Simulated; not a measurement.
# Electron–phonon scattering in Hf2Re in the C11b ordering

Wanted: the electron–phonon coupling λ, α²F(ω) and the phonon-limited resistivity of Hf2Re in the C11b ordering, on meshes from cheap to dear.

Method: DFT PBE, scalar-relativistic, plane waves, PAW, in the first sound run; inputs show where later runs differ.

Most raw output is cut from this account.

The structure was built from a prototype and need not be the compound's stable phase.

## 1. Set-up

It takes space group I4/mmm (No. 139, tetragonal). Conventional cell: a = 3.412 Å, b = 3.412 Å, c = 10.237 Å, α = 90.00°, β = 90.00°, γ = 90.00°. Re has 8 Hf at 2.96 Å nearest. Hf has 4 Hf at 2.96 Å and 4 Re at 2.96 Å nearest. Farther neighbours are not listed.

## 2. Rough relaxation

The start is far from rest, so a relaxation with loose thresholds does the first part.

input.yaml

```yaml
crystal:
  lattice:
    - [3.41227, 0.0, 0.0]
    - [0.0, 3.41227, 0.0]
    - [1.70614, 1.70614, 5.11841]
  atoms:
    - { symbol: Re, position: [0.0, 0.0, 0.0] }
    - { symbol: Hf, position: [0.66666667, 0.66666667, 0.66666667] }
    - { symbol: Hf, position: [0.33333333, 0.33333333, 0.33333333] }
kpoints:
  mp_grid: { grid: [6, 6, 6] }
hamiltonian:
  xc: pbe
scf:
  occupations: { method: gaussian, width: 0.1 }
output:
  forces: true
  stress: true
  eigenvalues: true
relax:
  adjacent_minimum: "off"
  f_tol: 0.05
  max_steps: 80
  cell: { stress_tol: 0.5 }
```

Command:

```bash
> dft run input.yaml --threads 4 --pin off --max-ram 8192MiB --backend cpu --events-out ev --progress --plain --runs-dir out
```

Elapsed: 5.7 s, on 4 threads of Arm Neoverse V2, shared host; peak memory 0.42 GiB.

Step by step:

| step | energy less that of the first step (eV) | largest force component (eV/Å) | pressure (GPa) | volume (Å³) |
| --- | --- | --- | --- | --- |
| 1 | 0.0000 | 3.0731 | -7.82 | 59.60 |
| 2 | -0.5970 | 0.6157 | 2.65 | 57.28 |
| 3 | -0.6473 | 0.1389 | -0.77 | 58.24 |
| 4 | -0.6486 | 0.0072 | -0.04 | 58.06 |
| 5* | -0.6479 | 0.0068 | -0.03 | 58.06 |

Relaxation steps marked * repeat the geometry before them on a plane-wave basis chosen anew for their cell, so energy and pressure can jump there.

The run keeps the 16 symmetry operations that it works with, so distortions that break them were not tested.

| conventional cell, symmetrised | before | after | change |
| --- | --- | --- | --- |
| a (Å) | 3.412 | 3.336 | -2.2 % |
| b (Å) | 3.412 | 3.336 | -2.2 % |
| c (Å) | 10.237 | 10.432 | +1.9 % |
| volume (Å³/atom) | 19.87 | 19.35 | -2.6 % |

The atoms that moved most (Å, as changes of fractional coordinates times the final cell):

```csv
atom,dx,dy,dz,length
Hf2,0.000,0.000,0.190,0.190
Hf3,0.000,0.000,-0.190,0.190
```

Final coordinates:

```xyz
3
Lattice="3.3362 0.0000 0.0000 0.0000 3.3362 0.0000 1.6681 1.6681 5.2162" Properties=species:S:1:pos:R:3 pbc="T T T"
Re    0.0000    0.0000    0.0000
Hf    3.3362    3.3362    3.6676
Hf    1.6681    1.6681    1.5487
```

This step gave:

* pressure: -0.03483 GPa
* volume per atom: 19.35 Å³
* metallic on mesh: yes
* gap on the k-mesh: 0 eV

The largest force is now 0.0068 eV/Å and the largest stress component 0.060 GPa.

## 3. Relaxation

The structure is brought to rest under this functional.

input.yaml

```yaml
crystal:
  lattice:
    - [3.3361527859, 0.0, -1.6295e-06]
    - [0.0, 3.3361527859, -1.6295e-06]
    - [1.6680789407, 1.6680789407, 5.2162224076]
  atoms:
    - { symbol: Re, position: [0.0, 0.0, 0.0] }
    - { symbol: Hf, position: [0.6484468429, 0.6484468429, 0.7031063143] }
    - { symbol: Hf, position: [0.3515531571, 0.3515531571, 0.2968936857] }
kpoints:
  mp_grid: { grid: [10, 10, 10] }
hamiltonian:
  xc: pbe
scf:
  occupations: { method: gaussian, width: 0.1 }
output:
  forces: true
  stress: true
  eigenvalues: true
  write_density: true
  write_potential: true
  elf: true
  volumetric_format: npy
relax:
  adjacent_minimum: "off"
  f_tol: 0.005
  max_steps: 80
  cell: { stress_tol: 0.05 }
```

Run time: 15 s. Hardware: 4 threads; peak memory 0.52 GiB.

Step by step:

```
step  energy less that of the first step (eV)  largest force component (eV/Å)  pressure (GPa)  volume (Å³)
   1                                   0.0000                          0.0179            0.16        58.06
   2                                   0.0009                          0.0918           -0.36        58.27
   3                                  -0.0005                          0.0037            0.00        58.15
   4                                  -0.0006                          0.0037            0.00        58.15
```

The log counts 1 steps on a newly chosen plane-wave basis, not all of them marked here; energy and pressure can jump at such steps. Relaxation step 2 was tried and not accepted.

| conventional cell, symmetrised | before | after | change |
| --- | --- | --- | --- |
| a (Å) | 3.336 | 3.331 | -0.2 % |
| b (Å) | 3.336 | 3.331 | -0.2 % |
| c (Å) | 10.432 | 10.481 | +0.5 % |
| volume (Å³/atom) | 19.35 | 19.38 | +0.2 % |

The relaxed structure:

```xyz
3
Lattice="3.3311 0.0000 0.0000 0.0000 3.3311 0.0000 1.6656 1.6656 5.2403" Properties=species:S:1:pos:R:3 pbc="T T T"
Re    0.0000    0.0000    0.0000
Hf    3.3311    3.3311    3.6864
Hf    1.6656    1.6656    1.5539
```

Numbers from this step:

| Quantity | Value |
| --- | --- |
| pressure | 0.003834 GPa |
| volume per atom | 19.38 Å³ |

Valence density in the ac plane of the conventional cell at fractional y = 0.000, with atoms of Re and Hf within 0.2 Å of it. It is the smooth field of the valence electrons, not physical close to the nuclei.

Values in e/Å³, 24 rows by 14 columns, each cell a mean:
```
 6  6  4  2  1  0  0  0  0  0  1  2  5  6
 2  2  1  1  0  0  0  0  0  0  0  1  2  2
 0  0  0  0  0  0  0  0  0  0  0  0  0  0
 0  0  0  0  0  0  0  0  0  0  0  0  0  0
 0  0  0  0  0  0  0  0  0  0  0  0  0  0
 0  0  0  0  0  0  0  0  0  0  0  0  0  0
 4  3  1  1  0  0  0  0  0  0  0  1  2  3
22 16  7  2  1  0  0  0  0  0  1  3 10 18
30 23 10  3  1  0  0  0  0  0  1  5 14 25
11  8  4  1  0  0  0  0  0  0  1  2  5  9
 1  1  1  0  0  0  0  0  0  0  0  0  1  1
 0  0  0  0  0  0  0  0  0  0  0  0  0  0
 0  0  0  0  0  0  0  0  0  0  0  0  0  0
 3  2  1  1  0  0  0  0  0  0  0  1  1  2
19 14  6  2  1  0  0  0  0  0  1  3  9 16
31 23 11  3  1  0  0  0  0  0  1  5 15 26
13 10  5  2  0  0  0  0  0  0  1  2  6 11
 1  1  1  0  0  0  0  0  0  0  0  0  1  1
 0  0  0  0  0  0  0  0  0  0  0  0  0  0
 0  0  0  0  0  0  0  0  0  0  0  0  0  0
 0  0  0  0  0  0  0  0  0  0  0  0  0  0
 1  1  1  0  0  0  0  0  0  0  0  0  1  1
 4  4  2  1  0  0  0  0  0  0  1  1  3  4
 7  7  5  2  1  0  0  0  0  0  1  3  5  7
```
Columns run along a (3.3 Å), rows up along c (10.5 Å), edges of the conventional cell, whose origin can differ from the input's. Atoms in or near the plane, at fractional coordinates: Re at (0.00, 0.00), Hf at (0.00, 0.35), Hf at (0.00, 0.65).

Electrostatic potential energy in the ac plane of the conventional cell at fractional y = 0.000, with atoms of Re and Hf within 0.2 Å of it. With pseudopotentials it is smooth inside the atoms' cores, unlike the true potential.

Ten even steps from '_' (-35 eV) to '@' (23 eV), each cell a mean:
```
______--##@@@@@@@@%%**::____
::--++##%%@@@@@@@@@@%%##==--
%%%%@@@@@@@@@@@@@@@@@@@@@@%%
@@@@@@@@@@@@@@@@@@@@@@@@@@@@
@@@@@@@@@@@@@@@@@@@@@@@@@@@@
%%%%%%@@@@@@@@@@@@@@@@@@%%%%
====**##%%@@@@@@@@@@%%##++==
--::--++##%%@@@@@@%%**==::::
----::==##%%@@@@@@%%**--::--
::--==**%%@@@@@@@@%%##++----
**####%%@@@@@@@@@@@@@@%%####
@@@@@@@@@@@@@@@@@@@@@@@@@@@@
%%%%@@@@@@@@@@@@@@@@@@@@%%%%
==++**%%%%@@@@@@@@@@%%##**++
::::--++##@@@@@@@@%%##==::::
----::==**%%@@@@@@%%**--::--
::::--++##@@@@@@@@%%##++--::
****##%%@@@@@@@@@@@@@@%%##**
@@@@@@@@@@@@@@@@@@@@@@@@@@@@
@@@@@@@@@@@@@@@@@@@@@@@@@@@@
@@@@@@@@@@@@@@@@@@@@@@@@@@@@
**##%%@@@@@@@@@@@@@@@@%%%%##
__..--**%%@@@@@@@@@@##++::..
______::##@@@@@@@@%%**..____
```
Columns run along a (3.3 Å; values clipped at the 3rd and 97th percentile), rows up along c (10.5 Å), edges of the conventional cell, whose origin can differ from the input's. Atoms in or near the plane, at fractional coordinates: Re at (0.00, 0.00), Hf at (0.00, 0.35), Hf at (0.00, 0.65).

ELF in the ac plane of the conventional cell at fractional y = 0.000, with atoms of Re and Hf within 0.2 Å of it. It is the smooth field of the valence electrons, not physical close to the nuclei.

Ten even steps from '0' (0.14) to '9' (0.83), each cell a mean:
```
67741134311577
44322344432344
11234433344321
44554322234554
34444433444444
00012455542100
65310245310245
99851012102699
99961012002799
98630123201478
11012344431111
00234444444310
00123444443200
44211244321134
99841023101589
99961012003799
99740023201589
22101355420012
01123455543211
55554333344555
33444322234443
11233433443221
66532244322466
46740134201576
```
Columns run along a (3.3 Å), rows up along c (10.5 Å), edges of the conventional cell, whose origin can differ from the input's. Atoms in or near the plane, at fractional coordinates: Re at (0.00, 0.00), Hf at (0.00, 0.35), Hf at (0.00, 0.65).

The largest force is now 0.0037 eV/Å and the largest stress component 0.0090 GPa.

## 4. Relaxing tightly for phonons

Phonons are second derivatives about the minimum, so the remaining forces must be small: the thresholds are tightened.

input.yaml

```yaml
crystal:
  lattice:
    - [3.3311358726, 0.0, -1.627e-06]
    - [0.0, 3.3311358726, -1.627e-06]
    - [1.6655704958, 1.6655704958, 5.2402774393]
  atoms:
    - { symbol: Re, position: [0.0, 0.0, 0.0] }
    - { symbol: Hf, position: [0.6482650236, 0.6482650236, 0.7034699528] }
    - { symbol: Hf, position: [0.3517349764, 0.3517349764, 0.2965300472] }
kpoints:
  mp_grid: { grid: [8, 8, 8] }
hamiltonian:
  xc: pbe
scf:
  occupations: { method: methfessel_paxton, width: 0.2 }
output:
  forces: true
  stress: true
  eigenvalues: true
relax:
  adjacent_minimum: "off"
  f_tol: 0.001
  max_steps: 60
  cell: { stress_tol: 0.01 }
```

Run time: 10 s. Hardware: 4 threads; peak memory 0.46 GiB; 37 s of CPU time.

Little changed from the start: no atom moved by 0.005 Å and no cell edge by 0.1 %.

This step gave:

- pressure: 0.006264 GPa
- volume per atom: 19.40 Å³

The largest force is now 9.7e-4 eV/Å and the largest stress component 0.0067 GPa, small enough for phonons.

## 5. Phonons: q 2×2×2, k 6×6×6

Couplings are defined for a stable lattice alone, so phonons come first.

input.yaml

```yaml
crystal:
  lattice:
    - [3.331407325, 0.0, -1.6271e-06]
    - [0.0, 3.331407325, -1.6271e-06]
    - [1.665706224, 1.665706224, 5.2444082897]
  atoms:
    - { symbol: Re, position: [0.0, 0.0, 0.0] }
    - { symbol: Hf, position: [0.6481369615, 0.6481369615, 0.7037260769] }
    - { symbol: Hf, position: [0.3518630385, 0.3518630385, 0.2962739231] }
kpoints:
  mp_grid: { grid: [6, 6, 6] }
hamiltonian:
  xc: pbe
scf:
  occupations: { method: methfessel_paxton, width: 0.2 }
output:
  eigenvalues: true
phonons:
  method: dfpt
  qmesh: [2, 2, 2]
  temperatures: { t_max: 1000, t_step: 50 }
  qpath:
    path:
      - [[0.0, 0.0, 0.0], [0.5, 0.5, 0.5], [0.5, 0.5, 0.75], [0.5, 0.0, 0.5], [0.0, 0.0, 0.0], [0.0, 0.0, 0.5], [0.44956033, 0.0, 0.72478017]]
      - [[0.55043967, 0.0, 0.27521983], [0.0, 0.0, 0.0]]
      - [[0.5, 0.5, 0.5], [0.55043967, 0.44956033, 0.5]]
      - [[0.44956033, 0.44956033, 0.94956033], [0.0, 0.0, 0.5]]
    npoints: 10
```

Run time: 91 s. Hardware: 4 threads; peak memory 1 GiB; 5.8 min of CPU time.

Numbers from this step:

```
zero point energy                                                              : 0.06136 eV/cell
share of imaginary modes in the plain interpolation between solved wavevectors : 0
highest frequency, solved or plainly interpolated                              : 169.5 cm⁻¹
Debye temperature (second moment)                                              : 212 K
```

Solved on the 2×2×2 mesh alone; all other wavevectors are interpolated. The phonon branches at the labelled points (cm⁻¹):

```csv
point,branch 1,branch 2,branch 3,branch 4,branch 5,branch 6,branch 7,branch 8,branch 9
Γ,0,0,0,85,85,135,135,140,170
halfway,86,91,91,92,103,114,125,150,160
X,76,84,104,109,115,134,145,156,160
halfway,78,83,107,110,114,127,148,157,160
P,80,80,112,112,116,116,150,158,158
halfway,79,93,95,107,112,121,131,146,165
N,60,82,90,98,108,119,123,149,167
halfway,46,57,92,94,101,117,132,137,164
Γ,0,0,0,85,85,135,135,140,170
halfway,29,29,49,80,80,122,136,136,159
M,53,53,65,65,79,103,138,138,142
halfway,62,70,81,83,94,105,128,135,156
S,54,86,90,102,109,112,120,148,168
jump to S0,54,86,90,102,109,112,120,148,168
halfway,46,61,92,100,106,116,132,136,165
Γ,0,0,0,85,85,135,135,140,170
jump to X,76,84,104,109,115,134,145,156,160
halfway,77,84,103,109,115,134,144,156,160
R,78,84,102,110,114,133,142,156,160
jump to G,78,84,102,110,114,133,142,156,160
halfway,63,82,90,92,108,111,128,145,150
M,53,53,65,65,79,103,138,138,142
```

Lowest modes at the softest wavevector of the mesh. The modes at q = (0.000, 0.000, 0.500) (shares of kinetic energy by element, %):

```csv
mode,frequency (cm⁻¹),Re %,Hf %
1,53.3,0,100
2,53.3,0,100
3,64.8,58,42
4,64.8,58,42
5,78.7,51,49
6,103.3,49,51
```

Displacements in mode 2 (53.3 cm⁻¹), the largest set to 1, in the home cell (x, y, z of the real part, then of the imaginary part):
```
Re1  0.00  0.00  0.00  0.00  0.00  0.00
Hf2 -0.04 -1.00  0.00 -0.64  0.02  0.00
Hf3 -0.04 -1.00  0.00 -0.64  0.02  0.00
```

Displacements in mode 4 (64.8 cm⁻¹), the largest set to 1, in the home cell (x, y, z of the real part, then of the imaginary part):
```
Re1  1.00  0.76  0.00  0.07 -0.09  0.00
Hf2 -0.62 -0.47  0.00 -0.04  0.05  0.00
Hf3  0.62  0.47  0.00  0.04 -0.05  0.00
```

Among the solved wavevectors the lowest mode, translations apart, is 53.3 cm⁻¹, so these are real on this k mesh.

## 6. Coupling and resistivity: q 2×2×2, k 6×6×6, scattering 8×8×8

The cheapest meshes give a first estimate and the cost of a run.

input.yaml: that of step 5 with these lines changed.

```diff
@@ -28 +28,5 @@
     npoints: 10
+  electrical_resistivity:
+    mesh: [8, 8, 8]
+    temperatures: [20.0, 50.0, 77.0, 100.0, 150.0, 200.0, 300.0, 400.0, 600.0, 800.0]
+  electron_occupations: "off"
```

Run time: 2.5 min. Hardware: 4 threads; peak memory 1 GiB.

This step gave:

| Item | Value |
| --- | --- |
| resistivity at 300 K | 47.89 μΩ cm, mean of the axes |
| coupling constant λ | 0.9243 |
| density of states at the Fermi level | 1.818 states/eV a spin and cell |
| log mean phonon energy ħω_log | 11.63 meV |
| transport coupling constant λ_tr | 0.835, 0.835, 0.7561 (xx, yy, zz) |
| Drude plasma energy | 4.661, 4.661, 3.846 eV (xx, yy, zz) |
| resistivity times mean free path | 8.344, 8.344, 14.28 × 10⁻¹⁶ Ω m² (xx, yy, zz) |
| second-moment phonon energy ħω₂ | 12.62 meV, from the broadened α²F curve |

The Eliashberg function α²F has structure finer than the step of the table below, so its rows give means over 0.5 meV, whole bins alone (the curve runs from 0.082 to 20.9 meV). Peaks (meV: height): α²F 10.09: 0.882, 10.75: 1.02, 11.41: 1.26, 13.71: 0.959, 15.68: 0.488, 17.97: 0.281, 20.43: 0.512; α²F tr 10.09: 0.737, 10.75: 0.828, 11.41: 1.21, 13.71: 0.777, 15.68: 0.490, 17.32: 0.265, 19.94: 0.445.

Eliashberg function α²F against phonon energy; means over each step:

```csv
phonon energy (meV),α²F,α²F tr
1.0,5.5e-5,2.0e-5
1.5,2.9e-4,1.8e-4
2.0,0.00104,5.2e-4
2.5,0.00249,0.00130
3.0,0.00467,0.00254
3.5,0.00709,0.00420
4.0,0.00992,0.00641
4.5,0.0133,0.00946
5.0,0.0172,0.0134
5.5,0.0225,0.0194
6.0,0.0316,0.0288
6.5,0.0498,0.0450
7.0,0.119,0.102
7.5,0.192,0.171
8.0,0.189,0.174
8.5,0.195,0.187
9.0,0.218,0.209
9.5,0.310,0.282
10.0,0.735,0.620
10.5,0.826,0.687
11.0,0.866,0.740
11.5,1.02,0.970
12.0,0.482,0.424
12.5,0.439,0.350
13.0,0.519,0.417
13.5,0.845,0.673
14.0,0.642,0.544
14.5,0.488,0.434
15.0,0.354,0.319
15.5,0.330,0.318
16.0,0.284,0.287
16.5,0.152,0.132
17.0,0.159,0.145
17.5,0.247,0.231
18.0,0.246,0.227
18.5,0.110,0.116
19.0,0.0933,0.0968
19.5,0.167,0.163
20.0,0.452,0.407
20.5,0.392,0.300
```

By its own test the run is not converged in the mesh. λ = 0.924 and 47.9 μΩ cm at 300 K. The run's own test puts 89 % between its two finest meshes on the component of the resistivity at 300 K that moves most, so it is not converged. By the run's own test λ moves by 37 % between its two finest scattering meshes.

(Part 1 of 3 ends here.)

[Logs are printed without paths, hosts, clocks, repeated set-up lines and the standing remarks that a program may print on its own settings, such as how far it seeks lower states.]

[Hosts, paths, dates, database ids (printed as entryN), source tags and the programs' standing remarks are cut or masked in the printed files.]
